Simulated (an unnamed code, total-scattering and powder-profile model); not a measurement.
# A powder scan of SrMnSiH

Simulated profile: kinematic lines, pseudo-Voigt shape with a Gaussian part from the instrument and a Lorentzian part 0.9λ/(D cos θ) + 4ε tan θ from the sample; no absorption or asymmetry.

Set-up: Cu Kα1 X-rays, λ = 1.5406 Å; 10° to 55° in steps of 0.013°; instrument width H² = U tan²θ + V tan θ + W with U = 0.00538, V = -0.00315, W = 0.0106 deg²; strongest peak 100000 counts, Poisson noise, background 5 % of it at low angle. The phase is pure SrMnSiH. The structure is made up (other elements in a known structure type) and was relaxed with DFT (PBE) in that symmetry; it need not be stable. Peaks picked from the smoothed scan:

```
2θ (°)  height  FWHM (°)
24.295    14.8     0.128
30.613   100.0     0.139
37.179    14.1     0.151
42.749    27.0     0.156
44.907     4.9     0.162
49.767     1.4     0.167
53.489    12.9     0.176
```

Picked widths are read at half the prominence, so those of peaks with close neighbours or at the end of the range are artefacts.

Q: What cell do the peaks give, and how far can it be trusted?

On hexagonal axes (1/d² = 4(h² + hk + k²)/(3a²) + l²/c²) the peaks free of neighbours at other d are 24.295° = 100, 30.613° = 101, 37.179° = 002, 42.749° = 110, 44.907° = 012, 53.489° = 201. Least squares on the picked positions gives a = 4.2271 Å, c = 4.8330 Å, r.m.s. 0.0016° in 2θ. The other picked peaks are weak, overlap or lie at the end of the range, and are left out of the fit.

The simulation used a = 4.2270 Å, c = 4.8327 Å in P3m1, with microstrain 0.001; 7 lines above 0.2 % of the strongest lie in the range and 7 maxima were picked. The fitted edges miss the true ones by up to 0.0003 Å.

In the true structure no condition holds for general hkl: the lattice is primitive. The space group sets no further condition on zones or rows. Absences alone leave P3, P-3, P312, P321, P3m1, P31m, P-31m, P-3m1, P6, P-6, P6/m, P622, P6mm, P-6m2, P-62m and P6/mmm; intensities must choose among them. The listed lines don't settle it: they also obey conditions that the true group lacks (for one, hhl: l=2n), since the lines that break them are weak, overlapped or out of range. Groups such as P31c, P-31c, P6_3mc, P-62c, P6_3/mmc, P6_3, P6_3/m and P6_322, each with conditions of its own, can't be excluded from this list.

Run time: 24 s on 4 threads of Intel Xeon Platinum 8581C at 2.10GHz (Emerald Rapids), shared host (unnamed code, cell relaxation, PBE, spin-polarised, SrMnSiH, 4 atoms, k-mesh 8×8×6, cutoff 420 eV).

[Logs are printed without paths, hosts, clocks, repeated set-up lines and the standing remarks that a program may print on its own settings, such as how far it seeks lower states.]

[A formula made up here can match a known compound.]
